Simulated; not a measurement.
# What other settings do to the phonons of RbH (model cell, started as layered BN type), part 3 of 3

Wanted: the effect of changed and faulty phonon settings on RbH (model cell, started as layered BN type).

DFT PBEsol, scalar-relativistic, plane waves, PAW; PAW set soft_1.

So far, highest frequency on the path or at a solved wavevector (cm⁻¹): step 3 (the dispersion) 728.

The structure was built from a prototype and need not be the compound's stable phase.

**5. Test: shifted k mesh**

The change under test: shifted k mesh. A shifted mesh samples other points and can lower the symmetry. Against the base run the input also has a 2×2×2 q mesh and its own field response in place of the typed tensors.

File input.yaml:

```yaml
crystal:
  lattice:
    - [4.9551563078, 0.0, 0.0]
    - [-2.4775781539, 4.2912912423, 0.0]
    - [0.0, 0.0, 5.8887922769]
  atoms:
    - { symbol: Rb, position: [0.3333333333, 0.6666666667, 0.25] }
    - { symbol: Rb, position: [0.6666666667, 0.3333333333, 0.75] }
    - { symbol: H, position: [0.6666666667, 0.3333333333, 0.25] }
    - { symbol: H, position: [0.3333333333, 0.6666666667, 0.75] }
kpoints:
  mp_grid: { grid: [6, 6, 4], shift: [0.5, 0.5, 0.5] }
hamiltonian:
  xc: pbesol
  pseudopotentials: { kind: paw, paw: { folder: soft_1 }, xc_functional: pbe }
scf:
  occupations: { method: fixed }
output:
  eigenvalues: true
phonons:
  method: dfpt
  dielectric: true
  rigid_motions: translations
  qmesh: [2, 2, 2]
  temperatures: { t_max: 1000, t_step: 50 }
  qpath:
    path:
      - [[0.0, 0.0, 0.0], [0.5, 0.0, 0.0], [0.33333333, 0.33333333, 0.0], [0.0, 0.0, 0.0], [0.0, 0.0, 0.5], [0.5, 0.0, 0.5], [0.33333333, 0.33333333, 0.5], [0.0, 0.0, 0.5]]
      - [[0.5, 0.0, 0.5], [0.5, 0.0, 0.0]]
      - [[0.33333333, 0.33333333, 0.5], [0.33333333, 0.33333333, 0.0]]
    npoints: 10
```

On the command line:

```console
> dft run input.yaml --threads 4 --pin off --max-ram 10240MiB --backend cpu --events-out ev --progress --plain --runs-dir out
```

Numbers of over 12 decimals in the logs are rounded to 6 here.

Output:

```text
Warning: crystal.symmetry: narrowed to the stabiliser of the k-point mesh — unitary ops 24 → 8; excluded 16 operations that carry a point of the 6×6×4 mesh (shift [0.5, 0.5, 0.5]) off the mesh (the run samples exactly the mesh kpoints.mp_grid names, as under crystal.symmetry.detect: false, and its converged state has the mesh's symmetry, not the crystal's; ε∞, the Born charges and the force constants of a linear response (`dielectric:` by the response, `phonons.method: dfpt`) are averaged over those of the crystal's operations that the state keeps within a tolerance, where `mesh_tensors`, `unaveraged_element` or `gamma_mean_max_change_ev_ang2` stands beside them; [rest of the remark cut]
[...]
Crystal: 4 atoms, lattice volume = 125.219 Å³
Basis set: ecut = 420 eV, 2449 PW (Γ), exchange–correlation on 72×72×80 points (8 copies of the dense FFT grid, shifted against one another)
Bands: 14, of which v1, the nominal top of the filled ones, is band 10 counted from 1 (9 counted from 0)
Symmetry: 8 space group operations
k-points: 72 of 144 (irreducible under 1 space group operation, time reversal used)
[...]
SCF iter   1: F=—  HF=-6466.862990 eV  |F-HF|=—  |Δ(HF+E_count)|=         —  Δρ=3.71e-2  dr2=3.03e0  ethr=3.10e-3  ⟨swp⟩=5.4  Hψ=4855  notcnv=0  defer=143
[...]
SCF iter   9: F=-6465.836311 eV  HF=-6465.836311 eV  |F-HF|=5.18e-11  |Δ(HF+E_count)|=   8.23e-9  Δρ=1.26e-7  dr2=2.40e-11  ethr=1.00e-12  ⟨swp⟩=9.5  Hψ=8761  notcnv=0
SCF 1 converged in 9 iterations: F = -6465.836311 eV  dr2 = 2.40e-11
[...]
Bands: 11, of which v1, the nominal top of the filled ones, is band 10 counted from 1 (9 counted from 0)
k-points: 24 of 144
[...]
Eigensolver: Dense (24 Hₖ)
SCF iter   1: F=—  HF=-6465.834649 eV  |F-HF|=—  |Δ(HF+E_count)|=         —  Δρ=9.35e-5  dr2=2.63e-6  ethr=1.00e-1
[...]
SCF iter   3: F=-6465.834653 eV  HF=-6465.834652 eV  |F-HF|=1.06e-8  |Δ(HF+E_count)|=   9.34e-7  Δρ=3.98e-6  dr2=1.22e-8  ethr=3.22e-9
SCF 1 converged in 3 iterations: F = -6465.834653 eV  dr2 = 1.22e-8
[...]
SCF converged after 9 iterations
Free energy (F): -6465.836311 eV
[...]
Internal energy: -6465.836311 eV  (E = F + TS)
E sigma→0 (E₀):  -6465.836311 eV
Fermi energy:    1.350565 eV
[...]
--- Band table (eV; the first three rows and the last of 72) ---
  k-point 0: bands = [... 6 lower, -8.6155, -8.5203, -0.0062, 0.9433, 5.5503, 6.4748, 7.0552, 7.6382]
  k-point 1: bands = [... 6 lower, -8.6630, -8.5877, 0.5026, 0.9421, 5.5003, 5.6016, 6.8615, 7.1251]
  k-point 2: bands = [... 6 lower, -8.6630, -8.5877, 0.5026, 0.9421, 5.5003, 5.6016, 6.8615, 7.1251]
  k-point 71: bands = [... 6 lower, -8.6110, -8.5815, 0.6384, 1.1239, 4.6772, 5.9484, 7.2216, 7.4038]
[...]
k mesh reduced under 1 symmetry operation, with k and −k counted as one. Each operation leaves every solved perturbation unchanged. A smaller set is not considered because the run solves the response to a homogeneous field
  ASR residual: 1.974e-4 → 0.000e0 eV/Å²; symmetrization residual: 3.596e-7 eV/Å²
  The mean over the crystal's operations that its state keeps, some of which do not keep the k mesh, moved the zone centre's force constants by up to 1.933e-5 eV/Å²
  ASR residual per site (eV/Å²): 1.97e-4 1.97e-4 3.05e-5 3.05e-5
[...]
ε∞ (high-frequency dielectric tensor):
        2.501250     0.000000    -0.000000
        0.000000     2.501250     0.000000
       -0.000000     0.000000     2.609536
  ε⁰ (static dielectric tensor: ions relaxed, cell fixed):
        5.032173    -0.000000    -0.000000
       -0.000000     5.032173    -0.000000
       -0.000000    -0.000000     6.921164
  ε⁰ − ε∞ (ionic part):
        2.530923    -0.000000    -0.000000
       -0.000000     2.530923    -0.000000
       -0.000000    -0.000000     4.311628
[...]
Born effective charges Z* (e; rows j = field, columns β = displacement):
    site 0:
         0.91905    0.00000    0.00000
         0.00000    0.91905    0.00000
         0.00000    0.00000    1.03091
    site 1:
         0.91905    0.00000    0.00000
         0.00000    0.91905    0.00000
         0.00000    0.00000    1.03091
    site 2:
        -0.91905   -0.00000   -0.00000
        -0.00000   -0.91905   -0.00000
        -0.00000   -0.00000   -1.03091
    site 3:
        -0.91905   -0.00000   -0.00000
        -0.00000   -0.91905   -0.00000
        -0.00000   -0.00000   -1.03091
  Z* charge neutrality: 3.008e-3 e pre-enforcement
  The run's tensors are means over 24 operations of the crystal, some of which do not keep the k mesh of the solve. As solved, Z* differ by up to 2.614e-6 e, and ε∞ is:
        2.501276    -0.000046    -0.000000
       -0.000046     2.501223     0.000000
       -0.000000     0.000000     2.609536
  solved inside a basis spanned on kpoints, on 6×6×4 k-points, its susceptibility summed on 10×10×8: ε∞ is read to err by 6.4e-3, Z* by 1.1e-2 e (field_mesh: kpoints solves on kpoints); Z* is corrected for what the basis lacks
  optical modes at Γ without the LO–TO term, one row a degenerate level:
      ω (cm⁻¹)  modes    IR ((D/Å)²/amu)
         54.78      2             0.0000
         86.40      1             0.0000
        440.97      1            49.2230
        513.10      2            78.2407
        524.15      2             0.0000
        568.11      1             0.0000
  optical modes at Γ + LO–TO along q̂ = [1.0000, 0.0000, 0.0000]:
      ω (cm⁻¹)  modes    IR ((D/Å)²/amu)
         54.78      2             0.0000
         86.40      1             0.0000
        440.97      1            49.2230
        513.10      1            39.1204
        524.15      2             0.0000
        568.11      1             0.0000
        727.79      1            39.1204
  optical modes at Γ + LO–TO along q̂ = [0.0000, 1.0000, 0.0000]:
      ω (cm⁻¹)  modes    IR ((D/Å)²/amu)
         54.78      2             0.0000
         86.40      1             0.0000
        440.97      1            49.2230
        513.10      1            39.1204
        524.15      2             0.0000
        568.11      1             0.0000
        727.79      1            39.1204
  optical modes at Γ + LO–TO along q̂ = [0.0000, 0.0000, 1.0000]:
      ω (cm⁻¹)  modes    IR ((D/Å)²/amu)
         54.78      2             0.0000
         86.40      1             0.0000
        513.10      2            78.2407
        524.15      2             0.0000
        568.11      1             0.0000
        718.15      1            49.2230
--- Phonons (arbitrary-q DFPT): 6 irreducible q on the 2×2×2 mesh ---
[...]
interpolated dispersion: 94 rows × 12 modes
[...]
```

Elapsed: 41 s, on 4 threads of Intel Xeon Platinum 8488C (Sapphire Rapids), shared host; peak memory 0.87 GiB.

This step gave:

* gap on the k-mesh: 3.248 eV
* sum-rule residual before enforcement: 1.97e-4 eV/Å²
* miss of the charge sum rule: 0.003008 e
* estimated error of the dielectric tensor: 0.006374
* estimated error of the Born charges: 0.01060 e
* highest frequency on the path or at a solved wavevector: 727.8 cm⁻¹
* mean frequency: 311.3 cm⁻¹
* Debye temperature (second moment): 751 K
* logarithmic mean frequency: 176.9 cm⁻¹
* lowest optical zone-centre mode: 54.78 cm⁻¹
* mean high-frequency dielectric constant: 2.537
* largest Born charge (third of the trace): 0.9564 e
* mean static dielectric constant: 5.662
* top of the zone-centre spectrum with the field: 727.8 cm⁻¹
* lowest mode on the q mesh (acoustic modes at Γ apart): 20.25 cm⁻¹
* zero-point energy per atom: 57.89 meV

Frequencies (cm⁻¹) solved at each irreducible wavevector; negative means imaginary. Frequencies by wavevector, by row:

| q in reciprocal lattice units | star | mode 1 | mode 2 | mode 3 | mode 4 | mode 10 | mode 11 | mode 12 |
| --- | --- | --- | --- | --- | --- | --- | --- | --- |
| 0 0 0 | 1 | 0 | 0 | 0 | 54.8 | 524.1 | 524.1 | 568.1 |
| 0 0 -0.5 | 1 | 40.8 | 40.8 | 40.8 | 40.8 | 522.9 | 671 | 671 |
| 0 -0.5 0 | 2 | 20.2 | 51.1 | 66.4 | 69 | 536.3 | 626.4 | 668.2 |
| 0 -0.5 -0.5 | 2 | 53.5 | 53.5 | 54.8 | 54.8 | 511.6 | 697.5 | 697.5 |
| -0.5 -0.5 0 | 1 | 20.2 | 51.1 | 66.4 | 69 | 536.3 | 626.4 | 668.2 |
| -0.5 -0.5 -0.5 | 1 | 53.5 | 53.5 | 54.8 | 54.8 | 511.6 | 697.5 | 697.5 |

Without the LO-TO term. Patterns of degenerate modes are one choice out of their space. The modes at Γ (shares of kinetic energy by element, %):

| mode | frequency (cm⁻¹) | symmetry | Rb % | H % |
| --- | --- | --- | --- | --- |
| 1 | 0.0 | acoustic | 99 | 1 |
| 2 | 0.0 | acoustic | 99 | 1 |
| 3 | 0.0 | acoustic | 99 | 1 |
| 4 | 54.8 | E2g | 99 | 1 |
| 5 | 54.8 | E2g | 99 | 1 |
| 6 | 86.4 | B1g | 100 | 0 |
| 7 | 441.0 | A2u | 1 | 99 |
| 8 | 513.1 | E1u | 1 | 99 |
| 9 | 513.1 | E1u | 1 | 99 |
| 10 | 524.1 | E2g | 1 | 99 |
| 11 | 524.1 | E2g | 1 | 99 |
| 12 | 568.1 | B1g | 0 | 100 |

With shifted k mesh the modes at Γ move by up to 0.1 cm⁻¹.

**6. Test: response accuracy high**

The change under test: response accuracy high. The key sets when the response loops end. Against the base run the input also has a 2×2×2 q mesh and its own field response in place of the typed tensors.

Edit input.yaml of step 5 so:

```diff
@@ -11,3 +11,3 @@
 kpoints:
-  mp_grid: { grid: [6, 6, 4], shift: [0.5, 0.5, 0.5] }
+  mp_grid: { grid: [6, 6, 4] }
 hamiltonian:
@@ -31 +31,2 @@
     npoints: 10
+  response_accuracy: high
```

Output:

```text
[...]
Crystal: 4 atoms, lattice volume = 125.219 Å³
Basis set: ecut = 420 eV, 2449 PW (Γ), exchange–correlation on 72×72×80 points (8 copies of the dense FFT grid, shifted against one another)
Bands: 14, of which v1, the nominal top of the filled ones, is band 10 counted from 1 (9 counted from 0)
Symmetry: 24 space group operations
k-points: 47 of 144 (irreducible under 2 space group operations, time reversal used)
[...]
SCF iter   1: F=—  HF=-6466.862160 eV  |F-HF|=—  |Δ(HF+E_count)|=         —  Δρ=3.71e-2  dr2=3.03e0  ethr=3.10e-3  ⟨swp⟩=5.4  Hψ=3180  notcnv=0  defer=88
[...]
SCF iter   9: F=-6465.836228 eV  HF=-6465.836228 eV  |F-HF|=4.55e-11  |Δ(HF+E_count)|=   7.56e-9  Δρ=7.38e-8  dr2=9.59e-12  ethr=1.00e-12  ⟨swp⟩=9.4  Hψ=5527  notcnv=0
SCF 1 converged in 9 iterations: F = -6465.836228 eV  dr2 = 9.59e-12
[...]
Bands: 11, of which v1, the nominal top of the filled ones, is band 10 counted from 1 (9 counted from 0)
k-points: 24 of 144 (irreducible under 8 space group operations)
[...]
Eigensolver: Dense (24 Hₖ)
SCF iter   1: F=—  HF=-6465.835128 eV  |F-HF|=—  |Δ(HF+E_count)|=         —  Δρ=1.10e-4  dr2=3.21e-6  ethr=1.00e-1
[...]
SCF iter   3: F=-6465.835133 eV  HF=-6465.835133 eV  |F-HF|=9.87e-9  |Δ(HF+E_count)|=   1.34e-6  Δρ=4.15e-6  dr2=9.34e-9  ethr=3.97e-9
SCF 1 converged in 3 iterations: F = -6465.835133 eV  dr2 = 9.34e-9
[...]
SCF converged after 9 iterations
Free energy (F): -6465.836228 eV
[...]
Internal energy: -6465.836228 eV  (E = F + TS)
E sigma→0 (E₀):  -6465.836228 eV
Fermi energy:    1.400555 eV
[...]
--- Band table (eV; the first three rows and the last of 47) ---
  k-point 0: bands = [... 6 lower, -8.6125, -8.4909, -0.2457, 0.8567, 6.4309, 6.9736, 6.9736, 7.0325]
  k-point 1: bands = [... 6 lower, -8.6356, -8.5779, 0.0593, 0.8921, 6.4018, 6.4575, 6.7618, 6.7618]
  k-point 2: bands = [... 6 lower, -8.6913, -8.6913, 0.6541, 0.6541, 6.1559, 6.1559, 6.8052, 6.8052]
  k-point 46: bands = [... 6 lower, -8.6461, -8.5580, 0.9561, 1.2354, 4.7402, 5.4916, 6.7203, 6.8261]
[...]
ASR residual: 1.330e-4 → 0.000e0 eV/Å²; symmetrization residual: 3.111e-9 eV/Å²
  ASR residual per site (eV/Å²): 1.33e-4 1.33e-4 2.56e-5 2.56e-5
[...]
ε∞ (high-frequency dielectric tensor):
        2.501272     0.000000    -0.000000
        0.000000     2.501272     0.000000
       -0.000000     0.000000     2.609595
  ε⁰ (static dielectric tensor: ions relaxed, cell fixed):
        5.033062    -0.000000    -0.000000
       -0.000000     5.033062     0.000000
       -0.000000     0.000000     6.920568
  ε⁰ − ε∞ (ionic part):
        2.531790    -0.000000    -0.000000
       -0.000000     2.531790     0.000000
       -0.000000     0.000000     4.310973
[...]
Born effective charges Z* (e; rows j = field, columns β = displacement):
    site 0:
         0.91909   -0.00000    0.00000
        -0.00000    0.91909    0.00000
         0.00000    0.00000    1.03071
    site 1:
         0.91909   -0.00000    0.00000
        -0.00000    0.91909    0.00000
         0.00000    0.00000    1.03071
    site 2:
        -0.91909    0.00000   -0.00000
         0.00000   -0.91909   -0.00000
        -0.00000   -0.00000   -1.03071
    site 3:
        -0.91909    0.00000   -0.00000
         0.00000   -0.91909   -0.00000
        -0.00000   -0.00000   -1.03071
  Z* charge neutrality: 2.533e-3 e pre-enforcement
[...]
optical modes at Γ without the LO–TO term, one row a degenerate level:
      ω (cm⁻¹)  modes    IR ((D/Å)²/amu)
         54.73      2             0.0000
         86.40      1             0.0000
        440.92      1            49.2040
        513.04      2            78.2468
        524.05      2             0.0000
        568.14      1             0.0000
  optical modes at Γ + LO–TO along q̂ = [1.0000, 0.0000, 0.0000]:
      ω (cm⁻¹)  modes    IR ((D/Å)²/amu)
         54.73      2             0.0000
         86.40      1             0.0000
        440.92      1            49.2040
        513.04      1            39.1234
        524.05      2             0.0000
        568.14      1             0.0000
        727.75      1            39.1234
  optical modes at Γ + LO–TO along q̂ = [0.0000, 1.0000, 0.0000]:
      ω (cm⁻¹)  modes    IR ((D/Å)²/amu)
         54.73      2             0.0000
         86.40      1             0.0000
        440.92      1            49.2040
        513.04      1            39.1234
        524.05      2             0.0000
        568.14      1             0.0000
        727.75      1            39.1234
  optical modes at Γ + LO–TO along q̂ = [0.0000, 0.0000, 1.0000]:
      ω (cm⁻¹)  modes    IR ((D/Å)²/amu)
         54.73      2             0.0000
         86.40      1             0.0000
        513.04      2            78.2468
        524.05      2             0.0000
        568.14      1             0.0000
        718.03      1            49.2040
--- Phonons (arbitrary-q DFPT): 4 irreducible q on the 2×2×2 mesh ---
[...]
interpolated dispersion: 94 rows × 12 modes
[...]
```

Run time: 39 s. Hardware: 4 threads; peak memory 0.74 GiB.

This step gave:

```
gap on the k-mesh                                          : 3.152 eV
sum-rule residual before enforcement                       : 1.33e-4 eV/Å²
miss of the charge sum rule                                : 0.002533 e
estimated error of the dielectric tensor                   : 0.006071
estimated error of the Born charges                        : 0.01057 e
lowest optical zone-centre mode                            : 54.73 cm⁻¹
largest Born charge (third of the trace)                   : 0.9563 e
edges of the widest gap between branches, on path and mesh : 88.3, 440.9 cm⁻¹
```

Frequencies (cm⁻¹) solved at each irreducible wavevector; negative means imaginary. Frequencies by wavevector, by row:

| q in reciprocal lattice units | star | mode 1 | mode 2 | mode 3 | mode 4 | mode 10 | mode 11 | mode 12 |
| --- | --- | --- | --- | --- | --- | --- | --- | --- |
| 0 0 0 | 1 | 0 | 0 | 0 | 54.7 | 524 | 524 | 568.1 |
| 0 0 -0.5 | 1 | 40.8 | 40.8 | 40.8 | 40.8 | 522.9 | 671 | 671 |
| 0 -0.5 0 | 3 | 20.2 | 51.1 | 66.4 | 68.9 | 536.1 | 626.4 | 668.2 |
| 0 -0.5 -0.5 | 3 | 53.5 | 53.5 | 54.8 | 54.8 | 511.6 | 697.5 | 697.5 |

Without the LO-TO term. Patterns of degenerate modes are one choice out of their space. The modes at Γ (shares of kinetic energy by element, %):

| mode | frequency (cm⁻¹) | symmetry | Rb % | H % |
| --- | --- | --- | --- | --- |
| 1 | 0.0 | acoustic | 99 | 1 |
| 2 | 0.0 | acoustic | 99 | 1 |
| 3 | 0.0 | acoustic | 99 | 1 |
| 4 | 54.7 | E2g | 99 | 1 |
| 5 | 54.7 | E2g | 99 | 1 |
| 6 | 86.4 | B1g | 100 | 0 |
| 7 | 440.9 | A2u | 1 | 99 |
| 8 | 513.0 | E1u | 1 | 99 |
| 9 | 513.0 | E1u | 1 | 99 |
| 10 | 524.0 | E2g | 1 | 99 |
| 11 | 524.0 | E2g | 1 | 99 |
| 12 | 568.1 | B1g | 0 | 100 |

With response accuracy high the modes at Γ move by less than 0.1 cm⁻¹.

**7. Outcome**

```
highest optical mode at the zone centre (no LO-TO term), base                   : 568 cm⁻¹
lowest optical zone-centre mode, base                                           : 54.7 cm⁻¹
highest optical mode at the zone centre (no LO-TO term), shifted k mesh         : 568 cm⁻¹
lowest optical zone-centre mode, shifted k mesh                                 : 54.8 cm⁻¹
highest optical mode at the zone centre (no LO-TO term), response accuracy high : 568 cm⁻¹
lowest optical zone-centre mode, response accuracy high                         : 54.7 cm⁻¹
```

Of the tests that ran, the largest move (700.2 cm⁻¹) comes with the unrelaxed cell. With the unrelaxed cell the modes at Γ move by up to 700.2 cm⁻¹, and the result is not to be trusted. With shifted k mesh the modes at Γ move by up to 0.1 cm⁻¹. With response accuracy high the modes at Γ move by less than 0.1 cm⁻¹. The program warns that the interpolation holds no quadrupole term, so branches close to Γ can be off in this crystal. The PAW files were made for PBE and serve the other functionals too. The starting cell was built on a prototype and not taken from a measurement, so the phase need not exist. These are harmonic frequencies at zero temperature: anharmonic shifts, linewidths and thermal expansion are left out.

[Logs are printed without paths, hosts, clocks, repeated set-up lines and the standing remarks that a program may print on its own settings, such as how far it seeks lower states.]

[Hosts, paths, dates, database ids (printed as entryN), source tags and the programs' standing remarks are cut or masked in the printed files.]
